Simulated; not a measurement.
# Ge4H (hydrogen-terminated (111) film, 8 layers): band edges against the vacuum level

Aim: where the band edges of Ge4H (hydrogen-terminated (111) film, 8 layers) lie below the vacuum, level by level.

Program: an electronic-structure code. Level of theory: density functionals and G0W0, plane waves, PAW, Coulomb interaction cut off across the vacuum. Results are calculated unless marked as measured.

### Step 1. Set-up

The cell holds 10 atoms: 8 Ge and 2 H. Its edges and angles: a = 4.041 Å, b = 4.041 Å, c = 50.400 Å, α = 90.0°, β = 90.0°, γ = 120.0°. It derives from Ge. Vacuum lies along c.

Structure file:

```cif
data_structure
_symmetry_space_group_name_H-M 'P 1'
_symmetry_Int_Tables_number 1
_cell_length_a 4.0408
_cell_length_b 4.0408
_cell_length_c 50.4000
_cell_angle_alpha 90.000
_cell_angle_beta 90.000
_cell_angle_gamma 120.000
_cell_volume 712.69
loop_
_atom_site_label
_atom_site_type_symbol
_atom_site_fract_x
_atom_site_fract_y
_atom_site_fract_z
_atom_site_occupancy
Ge1 Ge 0.33333 0.66667 0.39596 1
Ge2 Ge 0.00000 0.00000 0.41117 1
Ge3 Ge 0.00000 0.00000 0.45972 1
Ge4 Ge 0.66667 0.33333 0.47567 1
Ge5 Ge 0.66667 0.33333 0.52433 1
Ge6 Ge 0.33333 0.66667 0.54028 1
Ge7 Ge 0.33333 0.66667 0.58883 1
Ge8 Ge 0.00000 0.00000 0.60404 1
H9 H 0.33333 0.66667 0.36513 1
H10 H 0.00000 0.00000 0.63487 1
```

The structure was relaxed with PBEsol (ions only). The runs that relaxed it are not among those shown. The Coulomb interaction is cut off across the vacuum.

### Step 2. PBEsol, 6×6×1 mesh

Levels along a band path, at the cheap level, show where the edges lie and whether the meshes to come will hold them.

This step: DFT, PBEsol, plane waves, PAW; PAW set soft_1.

Input file input.yaml:

```yaml
crystal:
  lattice:
    - [4.0408182696, 0.0, 0.0]
    - [-2.0204091348, 3.4994512736, 0.0]
    - [0.0, 0.0, 50.4]
  atoms:
    - { symbol: Ge, position: [0.3333333333, 0.6666666667, 0.3959602925] }
    - { symbol: Ge, position: [0.0, 0.0, 0.4111748767] }
    - { symbol: Ge, position: [0.0, 0.0, 0.4597187344] }
    - { symbol: Ge, position: [0.6666666667, 0.3333333333, 0.4756680567] }
    - { symbol: Ge, position: [0.6666666667, 0.3333333333, 0.5243319433] }
    - { symbol: Ge, position: [0.3333333333, 0.6666666667, 0.5402812656] }
    - { symbol: Ge, position: [0.3333333333, 0.6666666667, 0.5888251233] }
    - { symbol: Ge, position: [0.0, 0.0, 0.6040397075] }
    - { symbol: H, position: [0.3333333333, 0.6666666667, 0.3651328831] }
    - { symbol: H, position: [0.0, 0.0, 0.6348671169] }
  periodic: [true, true, false]
kpoints:
  mp_grid: { grid: [6, 6, 1] }
  band_path:
    path:
      - [0, 0, 0]
      - [0.5, 0, 0]
      - [0.3333333333333, 0.3333333333333, 0]
      - [0, 0, 0]
    npoints: 10
hamiltonian:
  xc: pbesol
  pseudopotentials: { kind: paw, paw: { folder: soft_1 }, xc_functional: pbe }
scf:
  occupations: { method: fermi_dirac, width: 0.02 }
  n_extra_bands: 7
output:
  eigenvalues: true
  forces: true
  stress: true
  write_density: true
  write_potential: true
  elf: true
  volumetric_format: npy
```

Command:

```
$ dft run input.yaml --threads 3 --pin off --max-ram 92160MiB --backend cuda --events-out ev --progress --plain --runs-dir out --devices 1 --max-vram 13GiB
```

Numbers of over 12 decimals in the logs are rounded to 6 here.

What it wrote:

```text
scf.n_extra_bands = 7 over 57 filled bands (N_el = 114.0): the run solves 64 bands
GPUs: using 1 of 1 available (devices: 1).
Engine: dft, x86_64-unknown-linux-gnu
Pseudopotentials: kind: paw
Pseudopotential: Ge, paw, valence charge 14, recommended cutoff 420 eV (normal), soft_1/Ge.paw
Pseudopotential: H, paw, valence charge 1, recommended cutoff 420 eV (normal), soft_1/H.paw
Functional definition: PBEsol
  exchange = pbesol_x
  correlation = pbesol_c
device memory: the entry about to start is reckoned to put 6.7 GiB on a device that reports 44.3 GiB free (of which the cap on the GPU budget leaves the run 13.0 GiB)
GPU FFT provider: cuFFT
GPU libraries: cuBLAS 13.8.2, cuFFT 12.4.0, cuSOLVER 12.3.4
Crystal: 10 atoms, lattice volume = 712.689 Å³
Basis set: ecut = 420 eV, 13969 PW (Γ), exchange–correlation on 60×60×720 points (8 copies of the dense FFT grid, shifted against one another)
Bands: 64, of which v1, the nominal top of the filled ones, is band 57 counted from 1 (56 counted from 0)
Symmetry: 12 space group operations
Space group: P-3m1 (ITA 164), of the structure as read, at distance tolerance 8.9e-5 Å
k-points: 7 of 36
Non-local potential: Ge, projectors of the file, l = 0: 2, l = 1: 2, l = 2: 3, l = 3: 1
Non-local potential: H, projectors of the file, l = 0: 2, l = 1: 1
PAW form: soft (Blöchl's): semilocal exchange-correlation on the pseudo side does not see the compensation charge
PAW frozen core: Ge, regenerated for the run's functional, and the local potential with it (the file was generated under x = pbe(κ = 0.804, μ = 0.219515), c = pbe(β = 0.066725))
PAW one-centre angular grid: Ge, 590 points (default); XC on 64 Gauss nodes
PAW one-centre angular grid: H, 110 points (default); XC on 64 Gauss nodes
Initial density: superposition of atomic densities (neutral atoms: chi_scale 0, normalization atom)
Initial wavefunctions: pseudopotential atomic-orbital guess
GPU buffer pool allocated for 324000 grid points (all kernels)
GPU transforms: local potential and band sums: pruned to the plane-wave sphere, on 27×27×360
Functional: x = pbesol(κ = 0.804, μ = 0.123457), c = pbesol(β = 0.046)
iter 1 solved again at ethr=2.70e-3 eV; its pass at ethr=3.10e-3 eV (dr2=3.08e0 eV) is discarded
SCF iter   1: F=—  HF=-34059.369612 eV  |F-HF|=—  |Δ(HF+E_count)|=         —  Δρ=2.27e-2  dr2=3.05e0  ethr=2.70e-3  ⟨swp⟩=1.1  Hψ=2582  notcnv=0
preconditioner: auto → Resta (q_TF=auto, 2.010 Å⁻¹)  ε∞=1.5  [insulator: Δε(μ)=0.317 eV  Ē_g=21.215 eV  σ=0.020 eV  W_gap=1.00  n_scr=122 (ndim 8)  ℏωp=14.9 eV  f_vac=0.696  D(μ)=0.00/eV (n_scr^D=0)  ε∞_Penn≈1.5  vacuum switching on, ρ_ref=3.3e-2 e/Å³]
SCF iter   2: F=—  HF=-34058.780586 eV  |F-HF|=—  |Δ(HF+E_count)|=   5.89e-1  Δρ=1.06e-2  dr2=6.64e-1  ethr=2.67e-3  ⟨swp⟩=3.0  Hψ=607  notcnv=0
SCF iter   3: F=—  HF=-34058.760344 eV  |F-HF|=—  |Δ(HF+E_count)|=   2.02e-2  Δρ=3.11e-3  dr2=9.33e-1  ethr=5.82e-4  ⟨swp⟩=4.0  Hψ=834  notcnv=0  defer=10
SCF iter   4: F=—  HF=-34058.648377 eV  |F-HF|=—  |Δ(HF+E_count)|=   1.12e-1  Δρ=1.22e-3  dr2=2.06e-2  ethr=5.82e-4  ⟨swp⟩=4.3  Hψ=699  notcnv=0  defer=10
SCF iter   5: F=—  HF=-34058.646045 eV  |F-HF|=—  |Δ(HF+E_count)|=   2.33e-3  Δρ=5.34e-4  dr2=1.46e-3  ethr=1.81e-5  ⟨swp⟩=3.6  Hψ=715  notcnv=0  defer=11
SCF iter   6: F=—  HF=-34058.646275 eV  |F-HF|=—  |Δ(HF+E_count)|=   2.30e-4  Δρ=1.89e-4  dr2=1.46e-4  ethr=1.28e-6  ⟨swp⟩=3.1  Hψ=686  notcnv=0  defer=11
SCF iter   7: F=—  HF=-34058.646303 eV  |F-HF|=—  |Δ(HF+E_count)|=   2.81e-5  Δρ=3.17e-5  dr2=7.51e-6  ethr=1.29e-7  ⟨swp⟩=2.9  Hψ=805  notcnv=0  defer=11
SCF iter   8: F=—  HF=-34058.646573 eV  |F-HF|=—  |Δ(HF+E_count)|=   2.70e-4  Δρ=1.09e-5  dr2=7.29e-7  ethr=6.59e-9  ⟨swp⟩=3.1  Hψ=859  notcnv=0  defer=11
SCF iter   9: F=-34058.646573 eV  HF=-34058.646573 eV  |F-HF|=8.20e-8  |Δ(HF+E_count)|=   5.98e-7  Δρ=2.88e-6  dr2=8.52e-8  ethr=8.77e-11  ⟨swp⟩=22.1  Hψ=4938  notcnv=0
SCF 1 converged in 9 iterations: F = -34058.646573 eV  dr2 = 8.52e-8
[...]
device memory: the entry about to start is reckoned to put 4.8 GiB on a device that reports 46.5 GiB free (of which the cap on the GPU budget leaves the run 13.0 GiB)
NSCF: frozen V_eff on 31 k-points
WARN: The output density's exchange-correlation potential varies sharply where the density is thin. Do not read a vacuum level from v_tot or v_xc, or from such a field of the output density. On a cell that repeats whose density bears no net charge and no dipole along the vacuum's axis use v_es (v_loc + v_h of the components); under efield.dipole_correction with no amplitude use v_es + v_field, which holds any externa [...]
SCF converged after 9 iterations
Free energy (F): -34058.646573 eV
Harris-Foulkes:  -34058.646573 eV  (|F-HF|=8.20e-8)
Internal energy: -34058.646496 eV  (E = F + TS)
E sigma→0 (E₀):  -34058.646535 eV
Entropy (-TS):   -0.000077 eV (-0.008 meV/atom)
Fermi energy:    -4.292068 eV
--- Per-component energies (eV) ---
  E_band       = -2642.366251
  E_kinetic    = 766.807263
  E_local      = -706798.259315  (includes V_loc(G=0)·N_el)
  E_nonlocal   = 1758.934988
  E_hartree    = 352256.033842
  E_xc         = -583.806570
  E_vxc        = -540.935982  (∫ρ·V_xc dr)
  E_paw        = -15783.668735  (= ΣΔE_a)
  E_vpaw       = -2340.893812  (= ΣTr[D̂ρ^β])
  E_aug_tail   = -0.001682  (compensation charges beyond the density's cutoff)
  E_ewald      = 334317.970210
  E_core_change = 7.343502  (= ΣΔE_core)
  E_smearing   = -0.000077  (= −TS)
  E_closure    = 0.000000  (closes the sum)
  Σ components = -34058.646573   (vs F -34058.646573, Δ=0.00e0)
--- Forces (eV/Å), atoms counted from 1 ---
  atom   1  Ge     0.00000000     0.00000000     0.00246143
  atom   2  Ge    -0.00000000    -0.00000000     0.00284591
  atom   3  Ge     0.00000000     0.00000000     0.00066368
  atom   4  Ge     0.00000000    -0.00000000    -0.00168203
  atom   5  Ge    -0.00000000     0.00000000     0.00168203
  atom   6  Ge     0.00000000    -0.00000000    -0.00066368
  atom   7  Ge     0.00000000     0.00000000    -0.00284591
  atom   8  Ge     0.00000000    -0.00000000    -0.00246143
  atom   9  H     -0.00000000    -0.00000000    -0.00527450
  atom  10  H      0.00000000     0.00000000     0.00527450
  max |Σ_I F_I| component: 1.85e-17 eV/Å
--- 2D stress c σ (N/m, compression-positive) ---
       -1.660208       0.000000       0.000000
        0.000000      -1.660208       0.000000
        0.000000       0.000000       0.000000
  P = ½ c Tr σ = -1.6602 N/m
--- Band table (eV; the first three rows and the last of 7) ---
  k-point 0: bands = [... 53 lower, -4.8408, -4.8408, -4.4108, -4.4108, -4.1873, -3.9888, -3.7817, -3.5956, ... 3 higher]
  k-point 1: bands = [... 53 lower, -5.8072, -5.3095, -5.2745, -4.8351, -2.8621, -2.7125, -2.6003, -2.5008, ... 3 higher]
  k-point 2: bands = [... 53 lower, -6.5338, -6.0080, -5.8810, -5.5106, -3.3831, -3.2578, -2.9924, -2.6502, ... 3 higher]
  k-point 6: bands = [... 53 lower, -7.7699, -6.7169, -6.7169, -6.6934, -2.2474, -2.1305, -2.1305, -0.7229, ... 3 higher]
  ° read free of the cell's end (the report's vacuum.weakly_bound_levels)
```

Wall time 8.4 s (1 × NVIDIA H100 80GB HBM3 (shared by 6 runs) with 3 threads of AMD EPYC 7R13 (Zen 3), shared host); peak memory 1.3 GiB; 11 s of CPU time.

This step gave:

```yaml
filled_bands: 57
gap: 0.2235 eV
valence_top_at: Γ
conduction_bottom_at: Γ
least_direct_gap: 0.2235 eV
cell_height: 50.40 Å
thickness_between_outer_atoms: 13.59 Å
ionisation_potential_top_face: 4.411 eV
electron_affinity_top_face: 4.187 eV
```

The gap is direct, at Γ.

The planar mean of the electrostatic potential energy by height above the sheet's middle:

| height above the sheet's middle (Å) | planar mean of the electrostatic potential energy (eV) |
| --- | --- |
| -10 | -3.1e-4 |
| -9 | -0.00371 |
| -8 | -0.0745 |
| -7 | -1.63 |
| -6 | -4.44 |
| -5 | -11.9 |
| -4 | -6.96 |
| -3 | -2.91 |
| -2 | -10.4 |
| -1 | -8.53 |
| 0 | -2.18 |
| 1 | -8.53 |
| 2 | -10.4 |
| 3 | -2.91 |
| 4 | -6.96 |
| 5 | -11.9 |
| 6 | -4.44 |
| 7 | -1.63 |
| 8 | -0.0745 |
| 9 | -0.00371 |
| 10 | -3.1e-4 |

### Step 3. HSE06, 6×6×1 mesh

The screened hybrid is the usual rung above semilocal functionals: a quarter of exact exchange, cut off beyond a few ångström.

This step: DFT, HSE06, plane waves, PAW; PAW set soft_1.

Changes to input.yaml since step 2:

```diff
@@ -20,13 +20,9 @@
   band_path:
-    path:
-      - [0, 0, 0]
-      - [0.5, 0, 0]
-      - [0.3333333333333, 0.3333333333333, 0]
-      - [0, 0, 0]
-    npoints: 10
+    path: [[0.0, 0.0, 0.0], [0.5, 0.0, 0.0], [0.3333333333, 0.3333333333, 0.0]]
+    npoints: 1
 hamiltonian:
-  xc: pbesol
-  pseudopotentials: { kind: paw, paw: { folder: soft_1 }, xc_functional: pbe }
+  xc: hse06
+  pseudopotentials: { kind: paw, paw: { folder: soft_1 } }
 scf:
-  occupations: { method: fermi_dirac, width: 0.02 }
+  occupations: { method: fixed }
   n_extra_bands: 7
@@ -34,4 +30,2 @@
   eigenvalues: true
-  forces: true
-  stress: true
   write_density: true
```

What it wrote:

```text
[...]
GPUs: using 1 of 1 available (devices: 1).
[...]
davidson cushion auto → on  (no smearing: the cushion is to keep the highest requested band from converging to the state above it; pin scf.eigensolver.cushion to override)
[...]
GPU FFT provider: cuFFT
GPU libraries: cuBLAS 13.8.2, cuFFT 12.4.0, cuSOLVER 12.3.4
Crystal: 10 atoms, lattice volume = 712.689 Å³
Basis set: ecut = 420 eV, 13969 PW (Γ)
Bands: 64, of which v1, the nominal top of the filled ones, is band 57 counted from 1 (56 counted from 0)
[... 1 set-up line left out ...]
[...]
k-points: 7 of 36
[...]
GPU buffer pool allocated for 324000 grid points (all kernels)
[...]
SCF iter   9: F=-34391.052883 eV  HF=-34391.052886 eV  |F-HF|=2.65e-6  |Δ(HF+E_count)|=   6.32e-6  Δρ=1.27e-5  dr2=2.71e-6  ethr=1.10e-8  ⟨swp⟩=3.9  Hψ=1377  notcnv=0  defer=1
SCF 1 stopped early in 9 iterations: F = -34391.052883 eV  dr2 = 2.71e-6
[...]
NSCF: frozen V_eff on 3 k-points
[...]
hybrid SCF converged: 2 outer / 11 inner (+9 warm-up), last move |dexx| = 5.00e-6 eV, tail = 1.57e-7 eV
Stability not checked: this state was not tested for a lower state beside it, because the functional holds exact exchange (a hybrid, or Hartree-Fock), whose exchange loop this test does not read (fock_operator; see scf.lower_state_search)
Free energy (F): -34398.237394 eV
Frozen-core exchange: fock
[...]
Internal energy: -34398.237394 eV  (E = F + TS)
E sigma→0 (E₀):  -34398.237394 eV
Fermi energy:    -4.760487 eV
[...]
--- Band table (eV; the first three rows and the last of 7) ---
  k-point 0: bands = [... 53 lower, -5.2195, -5.2195, -4.7605, -4.7605, -3.8567, -3.6216, -3.3501, -3.2359, ... 3 higher]
  k-point 1: bands = [... 53 lower, -6.2660, -5.7221, -5.6927, -5.2122, -2.4565, -2.3733, -2.2871, -2.1242, ... 3 higher]
  k-point 2: bands = [... 53 lower, -7.0643, -6.4868, -6.3420, -5.9480, -3.1018, -2.9085, -2.6958, -2.2986, ... 3 higher]
  k-point 6: bands = [... 53 lower, -8.5080, -7.2605, -7.2605, -7.2280, -1.8832, -1.7653, -1.7653, -0.2600, ... 3 higher]
  the weakly bound empty levels are not read free of the cell's end (exact_exchange)
```

The job ended after 70 s (1 × NVIDIA H100 80GB HBM3 (shared by 6 runs) with 3 threads; peak memory 2.2 GiB).

This step gave:

* gap: 0.9038 eV
* valence top at: Γ
* conduction bottom at: Γ
* least direct gap: 0.9038 eV
* cell height: 50.40 Å
* thickness between outer atoms: 13.59 Å
* ionisation potential (top face): 4.761 eV
* electron affinity (top face): 3.857 eV
* exact-exchange fraction: 0.25

The gap stands +0.68 eV against PBEsol.

### Step 4. G0W0@PBEsol, 481 bands, 6×6×1 mesh

G0W0 replaces the xc potential by the self-energy, built once from these orbitals. Only a window of levels is corrected, while the sums run over the empty bands that the input names. This step takes PAW set soft_1 files.

This step: G0W0 on PBEsol, plane waves, PAW; PAW set soft_1.

Changes to input.yaml since step 3:

```diff
@@ -19,16 +19,12 @@
   mp_grid: { grid: [6, 6, 1] }
-  band_path:
-    path: [[0.0, 0.0, 0.0], [0.5, 0.0, 0.0], [0.3333333333, 0.3333333333, 0.0]]
-    npoints: 1
 hamiltonian:
-  xc: hse06
-  pseudopotentials: { kind: paw, paw: { folder: soft_1 } }
+  xc: pbesol
+  pseudopotentials: { kind: paw, paw: { folder: soft_1 }, xc_functional: pbe }
 scf:
   occupations: { method: fixed }
-  n_extra_bands: 7
-output:
-  eigenvalues: true
-  write_density: true
-  write_potential: true
-  elf: true
-  volumetric_format: npy
+gw:
+  n_empty_bands: 424
+  ecut_chi: 41
+  qp_bands: [v3, c3]
+  qp_kpoints: band_edges
+  screening: { model: contour_deformation }
```

What it wrote:

```text
GPUs: using 1 of 1 available (devices: 1).
[...]
GPU FFT provider: cuFFT
GPU libraries: cuBLAS 13.8.2, cuFFT 12.4.0, cuSOLVER 12.3.4
Crystal: 10 atoms, lattice volume = 712.689 Å³
Basis set: ecut = 420 eV, 13969 PW (Γ)
Bands: 69, of which v1, the nominal top of the filled ones, is band 57 counted from 1 (56 counted from 0)
[... 1 set-up line left out ...]
[...]
k-points: 7 of 36
[...]
3    58     -3.4858    -9.6000    -3.2224   -13.3013  0.7062    -2.9441    -3.0069  root ?
[...]
6    57     -6.6934   -14.6441     1.8773   -12.7433  0.6831    -6.7170    -6.7168  root
     6    58     -2.2473    -7.6028    -3.7132   -11.6805  0.7062    -1.8569    -1.8828  root
     6    59     -2.1305    -7.5605    -3.7263   -11.6545  0.7034    -1.7363    -1.7626  root
     6    60     -2.1305    -7.5605    -3.7263   -11.6545  0.7034    -1.7363    -1.7626  root
[key lines of the parts left out:]
SCF converged after 10 iterations
Free energy (F): -34058.646593 eV
Fermi energy:    -4.410669 eV
```

Elapsed: 64 s, on 1 × NVIDIA H100 80GB HBM3 (shared by 6 runs) with 3 threads; peak memory 2.4 GiB.

Numbers from this step:

```
bands summed                                 : 481
plane waves in the screening matrix          : 425
G0W0 gap on the mesh                         : 0.6254 eV
k of the valence top                         : 0, 0, 0
k of the conduction bottom                   : 0, 0, 0
starting gap on the mesh                     : 0.2234 eV
least direct G0W0 gap on the computed points : 0.6254 eV
```

The gap on the mesh goes from 0.22 eV to 0.63 eV, a correction of +0.40 eV. The program marks an edge row as in doubt. Between the two edge states, bare exchange in place of the xc potential would open the gap by 4.57 eV, and correlation takes back 4.17 eV.

### Step 5. G0W0@PBEsol, 1108 bands, 6×6×1 mesh

Another rung: the empty bands reach about as high as the screening cutoff, so the two stay in balance.

Changes to input.yaml since step 4:

```diff
@@ -24,5 +24,6 @@
   occupations: { method: fixed }
+  convergence: { dr2_threshold: 1.0e-10 }
 gw:
-  n_empty_bands: 424
-  ecut_chi: 41
+  n_empty_bands: 1051
+  ecut_chi: 75.0
   qp_bands: [v3, c3]
```

What it wrote:

```text
GPUs: using 1 of 1 available (devices: 1).
[...]
GPU FFT provider: cuFFT
GPU libraries: cuBLAS 13.8.2, cuFFT 12.4.0, cuSOLVER 12.3.4
Crystal: 10 atoms, lattice volume = 712.689 Å³
Basis set: ecut = 420 eV, 13969 PW (Γ)
Bands: 69, of which v1, the nominal top of the filled ones, is band 57 counted from 1 (56 counted from 0)
[... 1 set-up line left out ...]
[...]
k-points: 7 of 36
[...]
1    56     -5.2744   -14.7820     1.0411   -13.5062  0.6948    -5.5172    -5.5092  root
[...]
6    57     -6.6934   -14.6441     1.6264   -12.7433  0.6801    -6.9792    -6.9677  root
     6    58     -2.2473    -7.6028    -3.8815   -11.6805  0.7043    -2.0452    -2.0511  root
     6    59     -2.1304    -7.5605    -3.8924   -11.6545  0.7010    -1.9229    -1.9288  root
     6    60     -2.1304    -7.5605    -3.8924   -11.6545  0.7010    -1.9229    -1.9288  root
[key lines of the parts left out:]
SCF converged after 13 iterations
Free energy (F): -34058.646593 eV
Fermi energy:    -4.410650 eV
```

Run time: 88 s. Hardware: 1 × NVIDIA H100 80GB HBM3 (shared by 6 runs) with 3 threads; peak memory 4.7 GiB; 2.4 min of CPU time.

Numbers from this step:

```yaml
bands_summed: 1108
plane_waves_in_the_screening_matrix: 1013
g0w0_gap_on_the_mesh: 0.7464 eV
k_of_the_valence_top: 0, 0, 0
k_of_the_conduction_bottom: 0, 0, 0
starting_gap_on_the_mesh: 0.2234 eV
least_direct_g0w0_gap_on_the_computed_points: 0.7464 eV
```

Against the run with 6×6×1 mesh, 424 empty bands, screening to 41 eV, PAW set soft_1 files, the gap moves by +0.12 eV.

### Step 6. Edges on one scale

Energies in eV below the vacuum level of the top face. Times are wall times on 1 × NVIDIA H100 80GB HBM3 (shared by 6 runs) with 3 threads of AMD EPYC 7R13 (Zen 3), shared host, good to a factor of about two.

| level | mesh | ionisation potential | electron affinity | difference | time |
| --- | --- | --- | --- | --- | --- |
| PBEsol | 6×6×1 | 4.41 | 4.19 | 0.22 | 8.4 s |
| HSE06 | 6×6×1 | 4.76 | 3.86 | 0.90 | 70 s |
| G0W0@PBEsol, 481 bands | 6×6×1 | 4.29 | 3.66 | 0.63 | 64 s |
| G0W0@PBEsol, 1108 bands | 6×6×1 | 4.61 | 3.86 | 0.75 | 88 s |

### Step 7. What came out

| Property | Result |
| --- | --- |
| PBEsol | IP 4.41 eV, EA 4.19 eV |
| HSE06 | IP 4.76 eV, EA 3.86 eV |
| G0W0@PBEsol, 1108 bands (short of the band limit) | IP 4.61 eV, EA 3.86 eV |
| estimated G0W0 limit | IP 4.86 eV, EA 4.02 eV |
| known limits | not at the basis limit; coarse mesh for a sheet; no spin-orbit coupling |

**Reading.** From 481 to 1108 bands the ionisation potential grows by +0.32 eV while the gap changes by +0.12 eV. A line in one over the bands estimates limits of 4.86 eV and 4.02 eV. Against PBEsol, G0W0 at that limit moves the valence edge by −0.45 eV and the conduction edge by +0.17 eV. Absolute G0W0 levels, the valence edge above all, usually converge more slowly with bands than the gap, and all values hold for this one mesh. In a film the band edges may be surface states, so its gap need not approach the bulk's. At these cutoffs the gaps of films stand short of the band limit, often by tenths of an eV, while the trend with thickness is less touched. The mesh in the plane is coarse for a sheet; gap and any exciton binding can still move on denser ones. The many-body steps are scalar-relativistic: spin-orbit coupling is not in them. The program marks a band-edge row as in doubt, so the gap is less sure than its digits.

[Paths, hosts, dates, memory and timing lines, banners, echoed tables and standing remarks are left out of the program output.]

[Logs are printed without paths, hosts, clocks, repeated set-up lines and the standing remarks that a program may print on its own settings, such as how far it seeks lower states.]

[Runs of the session that timed out or met a known fault of the program may be left out.]

[Cells called generated may have been cut or substituted from an entry of the Crystallography Open Database or the Materials Project.]

[Hosts, paths, dates, database ids (printed as entryN), source tags and the programs' standing remarks are cut or masked in the printed files.]
